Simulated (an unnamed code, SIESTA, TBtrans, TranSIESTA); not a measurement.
# Pb chain with one Pt atom in line: electron transport

A study of how the conductance of Pb chain with one Pt atom in line changes with the level of theory. The current runs along the third cell vector; the first and last atoms are layers of the leads.

Method: PBE, numerical atomic orbitals (DZP), PseudoDojo norm-conserving files converted to PSML; other levels are named step by step, in the first sound run; inputs show where later runs differ, in SIESTA 5.4.2, TranSIESTA 5.4.2, TBtrans 5.4.2 and the unnamed code.

## Step 1: Set-up

The cell holds 11 atoms: 10 Pb and 1 Pt. Its edges and angles: a = 9.000 Å, b = 9.000 Å, c = 31.391 Å, α = 90.0°, β = 90.0°, γ = 90.0°. Regions: left electrode layer, 3 atoms (3 Pb); scattering region, 5 atoms (4 Pb and 1 Pt); right electrode layer, 3 atoms (3 Pb). Vacuum lies along a and b. The structure's axis is c.

Structure file:

```xyz
11
Lattice="9.0000 0.0000 0.0000 0.0000 9.0000 0.0000 0.0000 0.0000 31.3910" Properties=species:S:1:pos:R:3
Pb    4.5000    4.5000    1.4500
Pb    4.5000    4.5000    4.3500
Pb    4.5000    4.5000    7.2500
Pb    4.5000    4.5000   10.1500
Pb    4.5000    4.5000   13.0500
Pt    4.5000    4.5000   15.6955
Pb    4.5000    4.5000   18.3410
Pb    4.5000    4.5000   21.2410
Pb    4.5000    4.5000   24.1410
Pb    4.5000    4.5000   27.0410
Pb    4.5000    4.5000   29.9410
```

## Step 2: The electrode

The half-infinite leads enter through self-energies, which come from the Hamiltonian of one bulk principal layer. This run also gives the lead's Fermi level, to which the junction is matched.

File ELEC.fdf:

```
SystemLabel ELEC
NumberOfAtoms 3
NumberOfSpecies 2
%block ChemicalSpeciesLabel
  1 82 Pb
  2 78 Pt
%endblock ChemicalSpeciesLabel
LatticeConstant 1.0 Ang
%block LatticeVectors
  9.000000 0.000000 0.000000
  0.000000 9.000000 0.000000
  0.000000 0.000000 8.700000
%endblock LatticeVectors
AtomicCoordinatesFormat Ang
%block AtomicCoordinatesAndAtomicSpecies
  4.500000 4.500000 1.450000 1
  4.500000 4.500000 4.350000 1
  4.500000 4.500000 7.250000 1
%endblock AtomicCoordinatesAndAtomicSpecies
XC.Functional GGA
XC.Authors PBE
PAO.BasisSize DZP
PAO.EnergyShift 0.01 Ry
PAO.SplitNorm 0.15
Mesh.Cutoff 300 Ry
ElectronicTemperature 300 K
Spin non-polarized
MaxSCFIterations 200
SCF.MustConverge true
SCF.DM.Tolerance 0.0001
SCF.H.Tolerance 0.001 eV
SCF.Mixer.Method Pulay
SCF.Mixer.Weight 0.1
SCF.Mixer.History 10
WriteMullikenPop 1
%block kgrid.MonkhorstPack
  1 0 0 0.0
  0 1 0 0.0
  0 0 36 0.0
%endblock kgrid.MonkhorstPack
Diag.ParallelOverK true
TS.HS.Save true
```

Started as:

```bash
OMP_NUM_THREADS=1 mpirun -n 2 siesta ELEC.fdf > dzp.lead.out
```

The log of the run:

```text
[set-up: chosen lines alone; mixer, timer, moment and ruler lines and repeats of a warning are left out throughout]
                           *  WELCOME TO SIESTA  *
reinit: Reading from file ELEC.fdf
reinit: System Label: ELEC
Semicore shell(s) with 10 electrons included in the valence for Pb
Semicore shell(s) with  8 electrons included in the valence for Pt
%block PAO.Basis                 # Define Basis set
# WARNING: This information might be incomplete!
Pb                    4                    # Species label, number of l-shells
 n=6   0   2                         # n, l, Nzeta
   5.458      3.944
   1.000      1.000
 n=6   1   2                         # n, l, Nzeta
   7.641      5.652
   1.000      1.000
 n=5   2   1                         # n, l, Nzeta
   3.677
   1.000
 n=6   2   1                         # n, l, Nzeta
   7.641
   1.000
Pt                    5                    # Species label, number of l-shells
 n=5   0   1                         # n, l, Nzeta
   2.496
   1.000
 n=6   0   2                         # n, l, Nzeta
   6.393      4.658
   1.000      1.000
 n=5   1   1                         # n, l, Nzeta
   2.949
   1.000
 n=6   1   1                         # n, l, Nzeta
   6.393
   1.000
 n=5   2   2                         # n, l, Nzeta
   4.859      3.270
   1.000      1.000
%endblock PAO.Basis
siesta: System type = chain
initatomlists: Number of atoms, orbitals, and projectors:      3    54    54
redata: Spin configuration                          = none
redata: Mesh Cutoff                                 =   300.0000 Ry
redata: Max. number of SCF Iter                     =      200
Total number of electrons:    42.000000
siesta: k-grid: Number of k-points = 19
Attempting to read DM from file... Failed...
InitMesh: MESH = 96 x 96 x 96 = 884736
InitMesh: Mesh cutoff (required, used) =   300.000   314.456 Ry
[...]
iscf     Eharris(eV)        E_KS(eV)     FreeEng(eV)     dDmax    Ef(eV) dHmax(eV)
   scf:    1    -5741.314716    -5737.944500    -5737.953474  0.718326 -3.265424  2.944022
   scf:    2    -5738.108821    -5738.027932    -5738.036385  0.018169 -3.353675  2.481506
   scf:    3    -5738.357346    -5738.214787    -5738.223770  0.073740 -3.775687  0.291093
   scf:    4    -5738.213376    -5738.215439    -5738.224450  0.017160 -3.863252  0.269577
   scf:    5    -5738.220478    -5738.218474    -5738.227326  0.011928 -3.773615  0.030593
   scf:    6    -5738.218544    -5738.218510    -5738.227337  0.000506 -3.770484  0.017097
   scf:    7    -5738.218411    -5738.218462    -5738.227352  0.000382 -3.770516  0.003764
   scf:    8    -5738.218471    -5738.218467    -5738.227352  0.000041 -3.770209  0.003397
   scf:    9    -5738.218487    -5738.218477    -5738.227353  0.000141 -3.769500  0.000342
mix: Pulay -- inversion failed, > SVD [rank/size] 4 / 8
   scf:   10    -5738.218477    -5738.218477    -5738.227353  0.000002 -3.769493  0.000256
SCF Convergence by DM+H criterion
max |DM_out - DM_in|         :     0.0000022429
max |H_out - H_in|      (eV) :     0.0002559048
SCF cycle converged after 10 iterations
[...]
siesta: E_KS(eV) =            -5738.2185
[...]
Max    0.000000    constrained
[...]
siesta: Final energy (eV):
siesta:  Band Struct. =    -713.160414
siesta:       Kinetic =    2818.245279
siesta:       Hartree =    3540.474728
siesta:         Edftu =       0.000000
siesta:       Eso     =       0.000000
siesta:    Ext. field =       0.000000
siesta:         Exch. =   -1526.848793
siesta:         Corr. =    -102.103105
siesta:     Bulk bias =       0.000000
siesta:   Exch.-corr. =   -1628.951898
siesta:  Ion-electron =   -9689.242203
siesta:       Ion-ion =    -778.744383
siesta:       Ekinion =       0.000000
siesta: D3 dispersion =       0.000000
siesta:         Total =   -5738.218477
siesta:         Fermi =      -3.769493
[...]
WARNING: BASIS_ENTHALPY and BASIS_HARRIS_ENTHALPY files are deprecated. They will be removed in future releases.
[...]
Mulliken Atomic Populations:
Atom #   charge [q] valence [e]  Species
     1    -0.000000   14.000000  Pb
     2    -0.000000   14.000000  Pb
     3     0.000000   14.000000  Pb
--------------------
 Total     0.000000
[...]
Job completed
Job completed
```

Wall time 7.7 s (2 MPI ranks of Arm Neoverse V2, shared host); peak memory 0.49 GiB.

This step gave:

- free energy: -5738.2274 eV
- Fermi energy: -3.769 eV
- orbitals: 54
- largest coupling past the next principal layer: 0 eV

SIESTA lists orbital radii in bohr. The longest on the lead's atoms, 7.64 bohr, is 4.04 Å, so two such orbitals overlap up to 8.09 Å; the nearest atoms of layers two apart are 11.60 Å apart. The projectors of the pseudopotentials let the Hamiltonian reach a little farther than the overlap.

A principal layer may touch only the next one. The stored Hamiltonian has no element past the next layer.

## Step 3: The junction at zero bias, case PBE, DZP

This step: PBE, numerical atomic orbitals (DZP), PseudoDojo norm-conserving files converted to PSML; open system by non-equilibrium Green functions (TranSIESTA 5.4.2).

The scattering region is made self-consistent with the leads attached; the density comes from a contour in the complex plane, and the charge is free to flow in or out.

File DEV.fdf:

```
SystemLabel DEV
NumberOfAtoms 11
NumberOfSpecies 2
%block ChemicalSpeciesLabel
  1 82 Pb
  2 78 Pt
%endblock ChemicalSpeciesLabel
LatticeConstant 1.0 Ang
%block LatticeVectors
  9.000000 0.000000 0.000000
  0.000000 9.000000 0.000000
  0.000000 0.000000 31.391000
%endblock LatticeVectors
AtomicCoordinatesFormat Ang
%block AtomicCoordinatesAndAtomicSpecies
  4.500000 4.500000 1.450000 1
  4.500000 4.500000 4.350000 1
  4.500000 4.500000 7.250000 1
  4.500000 4.500000 10.150000 1
  4.500000 4.500000 13.050000 1
  4.500000 4.500000 15.695500 2
  4.500000 4.500000 18.341000 1
  4.500000 4.500000 21.241000 1
  4.500000 4.500000 24.141000 1
  4.500000 4.500000 27.041000 1
  4.500000 4.500000 29.941000 1
%endblock AtomicCoordinatesAndAtomicSpecies
XC.Functional GGA
XC.Authors PBE
PAO.BasisSize DZP
PAO.EnergyShift 0.01 Ry
PAO.SplitNorm 0.15
Mesh.Cutoff 300 Ry
ElectronicTemperature 300 K
Spin non-polarized
MaxSCFIterations 200
SCF.MustConverge true
SCF.DM.Tolerance 0.002
SCF.H.Tolerance 0.03 eV
TS.SCF.DM.Tolerance 0.0001
TS.SCF.H.Tolerance 2.205e-04 Ry
SCF.Mixer.Method Pulay
SCF.Mixer.Weight 0.1
SCF.Mixer.History 10
WriteMullikenPop 1
%block kgrid.MonkhorstPack
  1 0 0 0.0
  0 1 0 0.0
  0 0 5 0.0
%endblock kgrid.MonkhorstPack
%block TS.Elecs
  Left
  Right
%endblock TS.Elecs
%block TS.Elec.Left
  HS ELEC.TSHS
  chemical-potential Left
  semi-inf-direction -A3
  electrode-position 1
  bulk true
  Eta 0.0001 eV
  Out-of-core true
  tbt.Out-of-core false
%endblock TS.Elec.Left
%block TS.Elec.Right
  HS ELEC.TSHS
  chemical-potential Right
  semi-inf-direction +A3
  electrode-position end -1
  bulk true
  Eta 0.0001 eV
  Out-of-core true
  tbt.Out-of-core false
%endblock TS.Elec.Right
%block TS.ChemPots
  Left
  Right
%endblock TS.ChemPots
%block TS.ChemPot.Left
  mu V/2
  contour.eq
    begin
      C-Left
      T-Left
    end
%endblock TS.ChemPot.Left
%block TS.Contour.C-Left
  part circle
  from -120.0 eV + V/2 to -10 kT + V/2
  points 40
  method g-legendre
%endblock TS.Contour.C-Left
%block TS.Contour.T-Left
  part tail
  from prev to inf
  points 10
  method g-fermi
%endblock TS.Contour.T-Left
%block TS.ChemPot.Right
  mu -V/2
  contour.eq
    begin
      C-Right
      T-Right
    end
%endblock TS.ChemPot.Right
%block TS.Contour.C-Right
  part circle
  from -120.0 eV - V/2 to -10 kT - V/2
  points 40
  method g-legendre
%endblock TS.Contour.C-Right
%block TS.Contour.T-Right
  part tail
  from prev to inf
  points 10
  method g-fermi
%endblock TS.Contour.T-Right
TS.Elecs.Neglect.Principal true
TS.Contours.Eq.Pole 2.5 eV
%block TS.Contours.nEq
  neq
%endblock TS.Contours.nEq
%block TS.Contour.nEq.neq
  part line
  from -|V|/2 - 5 kT to |V|/2 + 5 kT
  delta 0.02 eV
  method mid-rule
%endblock TS.Contour.nEq.neq
SaveElectrostaticPotential true
DM.UseSaveDM true
SolutionMethod transiesta
TS.Voltage 0 eV
TS.SCF.dQ.Converge false
TS.Contours.nEq.Eta 0.005 eV
```

Started as:

```bash
OMP_NUM_THREADS=1 mpirun -n 2 siesta DEV.fdf > dzp.scf0.out
```

The log of the run:

```text
[set-up: chosen lines alone; mixer, timer, moment and ruler lines and repeats of a warning are left out throughout]
                           *  WELCOME TO SIESTA  *
reinit: Reading from file DEV.fdf
reinit: System Label: DEV
Semicore shell(s) with 10 electrons included in the valence for Pb
Semicore shell(s) with  8 electrons included in the valence for Pt
# WARNING: This information might be incomplete!
siesta: System type = chain
initatomlists: Number of atoms, orbitals, and projectors:     11   199   212
redata: Spin configuration                          = none
redata: Mesh Cutoff                                 =   300.0000 Ry
redata: Max. number of SCF Iter                     =      200
Total number of electrons:   158.000000
siesta: k-grid: Number of k-points = 3
ts: Voltage                                         =    0.0000 Volts
ts: Electronic temperature                          =  300.000000 K
ts: Solution method                                 =    BTD
ts:           >> Electrodes <<
ts: >> Left
ts:   Semi-infinite direction for electrode         = negative wrt. E3
ts:   Chemical shift                                =    0.000000 eV
ts:   Electronic temperature                        =  300.000000 K
ts:   Bulk H, S in electrode region                 =    T
ts: >> Right
ts:   Semi-infinite direction for electrode         = positive wrt. E3
ts:   Chemical shift                                =    0.000000 eV
ts:   Electronic temperature                        =  300.000000 K
ts:   Bulk H, S in electrode region                 =    T
ts:            >> Residual contour <<
ts:    Number of poles                              =   16
ts:          >> Equilibrium contour <<
 Left principal cell is perfect!
 Right principal cell is perfect!
Attempting to read DM, EDM from TSDE file... Failed...
Attempting to read DM from file... Failed...
transiesta: Initialization run using siesta
InitMesh: MESH = 96 x 96 x 360 = 3317760
InitMesh: Mesh cutoff (required, used) =   300.000   314.456 Ry
[...]
iscf     Eharris(eV)        E_KS(eV)     FreeEng(eV)     dDmax    Ef(eV) dHmax(eV)
   scf:    1   -22134.896327   -22492.560725   -22492.586064  1.799948 -2.829219106.627906
   scf:    2   -21359.337848   -22341.578211   -22341.641170  1.907957 -4.531726118.819079
   scf:    3   -22730.180098   -22656.557542   -22656.588868  0.821637 -3.368638 27.338561
   scf:    4   -22680.003877   -22671.346348   -22671.378495  0.236827 -3.448887 15.115288
   scf:    5   -22674.836252   -22673.229251   -22673.262198  0.068131 -3.508707 12.591563
   scf:    6   -22673.265223   -22676.061784   -22676.094420  0.225686 -3.614803  7.681978
   scf:    7   -22165.613718   -22499.558492   -22499.598460  2.278858 -3.371454101.626927
   scf:    8   -22636.199781   -22674.792372   -22674.826416  1.995542 -3.857229 12.129422
   scf:    9   -22676.439653   -22675.689703   -22675.723235  0.028815 -3.892169  9.474846
   scf:   10   -22676.775301   -22676.290022   -22676.322483  0.059188 -3.884287  6.856485
   scf:   11   -22676.712955   -22676.560355   -22676.593255  0.019580 -3.858413  5.065451
   scf:   12   -22676.362015   -22676.470450   -22676.503294  0.006394 -3.870891  5.865812
   scf:   13   -22676.987417   -22676.757546   -22676.789909  0.027762 -3.870088  3.988457
   scf:   14   -22676.344926   -22676.565037   -22676.597822  0.017828 -3.870476  5.382301
   scf:   15   -22676.901677   -22676.743758   -22676.776457  0.015804 -3.864125  4.125848
   scf:   16   -22676.586428   -22676.667304   -22676.700024  0.006616 -3.866186  4.701911
   scf:   17   -22676.096585   -22676.399633   -22676.432215  0.022242 -3.875053  6.317222
   scf:   18   -22676.043493   -22676.839943   -22676.887476  0.067771 -3.841359  2.876083
   scf:   19   -22676.929654   -22676.993685   -22677.027547  0.059724 -3.854493  0.722795
   scf:   20   -22676.973257   -22676.984360   -22677.017615  0.003724 -3.855529  1.073429
   scf:   21   -22676.997684   -22676.991478   -22677.025097  0.002733 -3.854768  0.820249
   scf:   22   -22677.003276   -22676.999248   -22677.034186  0.004257 -3.852874  0.320929
   scf:   23   -22676.985326   -22676.993546   -22677.027379  0.003588 -3.854447  0.727490
   scf:   24   -22677.000336   -22676.997333   -22677.031848  0.002295 -3.853670  0.502456
   scf:   25   -22677.000807   -22676.999733   -22677.035219  0.001564 -3.853072  0.205832
   scf:   26   -22676.999872   -22676.999872   -22677.035710  0.000693 -3.852556  0.113712
   scf:   27   -22676.999903   -22676.999902   -22677.035528  0.000998 -3.853493  0.152937
   scf:   28   -22676.997767   -22676.999254   -22677.035823  0.002198 -3.852802  0.076036
   scf:   29   -22676.999847   -22676.999576   -22677.035916  0.000650 -3.852981  0.020335
SCF Convergence by DM+H criterion
max |DM_out - DM_in|         :     0.0006498239
max |H_out - H_in|      (eV) :     0.0203350950
SCF cycle converged after 29 iterations
[...]
*  WELCOME TO TRANSIESTA  *
[...]
transiesta: Charge distribution, target =    158.00000
Total charge                  [Q]  :    158.00000
Device                        [D]  :     73.08095
Left                          [E1] :    41.08299
Left                 / device [C1] :     0.92145
Right                         [E2] :    41.08299
Right                / device [C2] :     0.92145
Other                         [O]  :      0.91017
Excess charge                [dQ]  : -2.55795E-13
ts-q:         D        E1        C1        E2        C2         dQ
ts-q:    73.066    41.083     0.904    41.083     0.904 -0.500E-01
[...]
iscf     Eharris(eV)        E_KS(eV)     FreeEng(eV)     dDmax    Ef(eV) dHmax(eV)
ts-scf:    1   -25960.225751   -25961.067988   -25961.067988  0.047625 -3.852981  0.346565
ts-q:    73.069    41.083     0.926    41.083     0.926 -0.400E-02
ts-scf:    2   -25962.282568   -25961.678539   -25961.678539  0.026732 -3.852981  0.146278
ts-q:    73.085    41.083     0.926    41.083     0.926  0.127E-01
ts-scf:    3   -25961.867541   -25961.773980   -25961.773980  0.003260 -3.852981  0.169789
ts-q:    73.052    41.083     0.926    41.083     0.926 -0.209E-01
ts-scf:    4   -25961.511241   -25961.644519   -25961.644519  0.003209 -3.852981  0.098486
ts-q:    73.062    41.083     0.930    41.083     0.930 -0.847E-03
ts-scf:    5   -25962.030361   -25961.837305   -25961.837305  0.007286 -3.852981  0.018032
ts-q:    73.060    41.083     0.931    41.083     0.931 -0.212E-02
ts-scf:    6   -25961.862788   -25961.850084   -25961.850084  0.001095 -3.852981  0.018408
ts-q:    73.060    41.083     0.931    41.083     0.931 -0.218E-02
ts-scf:    7   -25961.852678   -25961.851385   -25961.851385  0.000249 -3.852981  0.013821
ts-q:    73.059    41.083     0.931    41.083     0.931 -0.252E-02
ts-scf:    8   -25961.878530   -25961.864971   -25961.864971  0.003139 -3.852981  0.003113
ts-q:    73.059    41.083     0.932    41.083     0.932 -0.177E-02
ts-scf:    9   -25961.877494   -25961.871218   -25961.871218  0.000233 -3.852981  0.002504
ts-q:    73.059    41.083     0.931    41.083     0.931 -0.251E-02
ts-scf:   10   -25961.858849   -25961.865049   -25961.865049  0.000199 -3.852981  0.000984
ts-q:    73.059    41.083     0.931    41.083     0.931 -0.255E-02
ts-scf:   11   -25961.863014   -25961.864032   -25961.864032  0.000087 -3.852981  0.001434
SCF Convergence by DM+H criterion
max |DM_out - DM_in|         :     0.0000867381
max |H_out - H_in|      (eV) :     0.0014339165
     Q(TS) - Q(dev)          :    -0.0025514782
SCF cycle converged after 11 iterations
[...]
siesta: E_KS(eV) =           -22676.9706
[...]
Max    0.833876    constrained
[...]
Max    0.833876    constrained
[...]
transiesta: Charge distribution, target =    158.00000
Total charge                  [Q]  :    157.99745
Device                        [D]  :     73.05866
Left                          [E1] :    41.08299
Left                 / device [C1] :     0.93132
Right                         [E2] :    41.08299
Right                / device [C2] :     0.93132
Other                         [O]  :      0.91017
Excess charge                [dQ]  : -2.55148E-03
[...]
siesta: Final energy (eV):
siesta:  Band Struct. =   -2969.825313
siesta:       Kinetic =   10416.838488
siesta:       Hartree =   14391.366226
siesta:         Edftu =       0.000000
siesta:       Eso     =       0.000000
siesta:    Ext. field =       0.000000
siesta:         Exch. =   -5697.614032
siesta:         Corr. =    -378.197833
siesta:     Bulk bias =       0.000000
siesta:   Exch.-corr. =   -6075.811864
siesta:  Ion-electron =  -38629.911397
siesta:       Ion-ion =   -2779.452010
siesta:       Ekinion =       0.000000
siesta: D3 dispersion =       0.000000
siesta:         Total =  -22676.970557
ts:         E-dN  =       0.000000
ts:     Band Stru =   -1544.956602
ts:       Kinetic =    4783.467961
ts:      Ion-elec =  -36281.434345
ts:         Total =  -25961.864032
siesta:         Fermi =      -3.852981
siesta: Atomic forces (eV/Ang):
siesta:      1   -0.000000    0.000000   -0.035622
siesta:      2   -0.000000    0.000000   -0.061711
siesta:      3   -0.000000    0.000000    0.140294
siesta:      4   -0.000000    0.000000   -0.067405
siesta:      5   -0.000000   -0.000000    0.833872
siesta:      6    0.000000   -0.000000   -0.000014
siesta:      7   -0.000000   -0.000000   -0.833876
siesta:      8   -0.000000    0.000000    0.067415
siesta:      9    0.000000    0.000000   -0.140282
siesta:     10   -0.000000    0.000000    0.061708
siesta:     11   -0.000000    0.000000    0.035622
siesta: ----------------------------------------
siesta:    Tot   -0.000000    0.000000   -0.000000
[...]
WARNING: BASIS_ENTHALPY and BASIS_HARRIS_ENTHALPY files are deprecated. They will be removed in future releases.
[...]
Mulliken Atomic Populations:
Atom #   charge [q] valence [e]  Species
     1    -0.002123   14.002123  Pb
     2     0.003502   13.996498  Pb
     3    -0.005115   14.005115  Pb
     4    -0.021224   14.021224  Pb
     5     0.150981   13.849019  Pb
     6    -0.249487   18.249487  Pt
     7     0.150977   13.849023  Pb
     8    -0.021224   14.021224  Pb
     9    -0.005114   14.005114  Pb
    10     0.003501   13.996499  Pb
    11    -0.002122   14.002122  Pb
--------------------
 Total     0.002551
[...]
dhscf: Vacuum level (max, mean) =    0.386795    0.040855 eV
[...]
Job completed
Job completed
```

It took 70 s on 2 MPI ranks; peak memory 0.9 GiB.

Numbers from this step:

```yaml
orbitals: 199
excess_charge_of_the_open_region: -0.00255 e
```

The open region is not held to a fixed charge; it ends 0.0026 electron under neutrality, which is small.

[end of part 1 of 4]

[Logs are printed without paths, hosts, clocks, repeated set-up lines and the standing remarks that a program may print on its own settings, such as how far it seeks lower states.]

[Hosts, paths, dates, database ids (printed as entryN), source tags and the programs' standing remarks are cut or masked in the printed files.]

[The hand estimate by Mott's formula is printed only where it lies within 25 % of the full integral.]
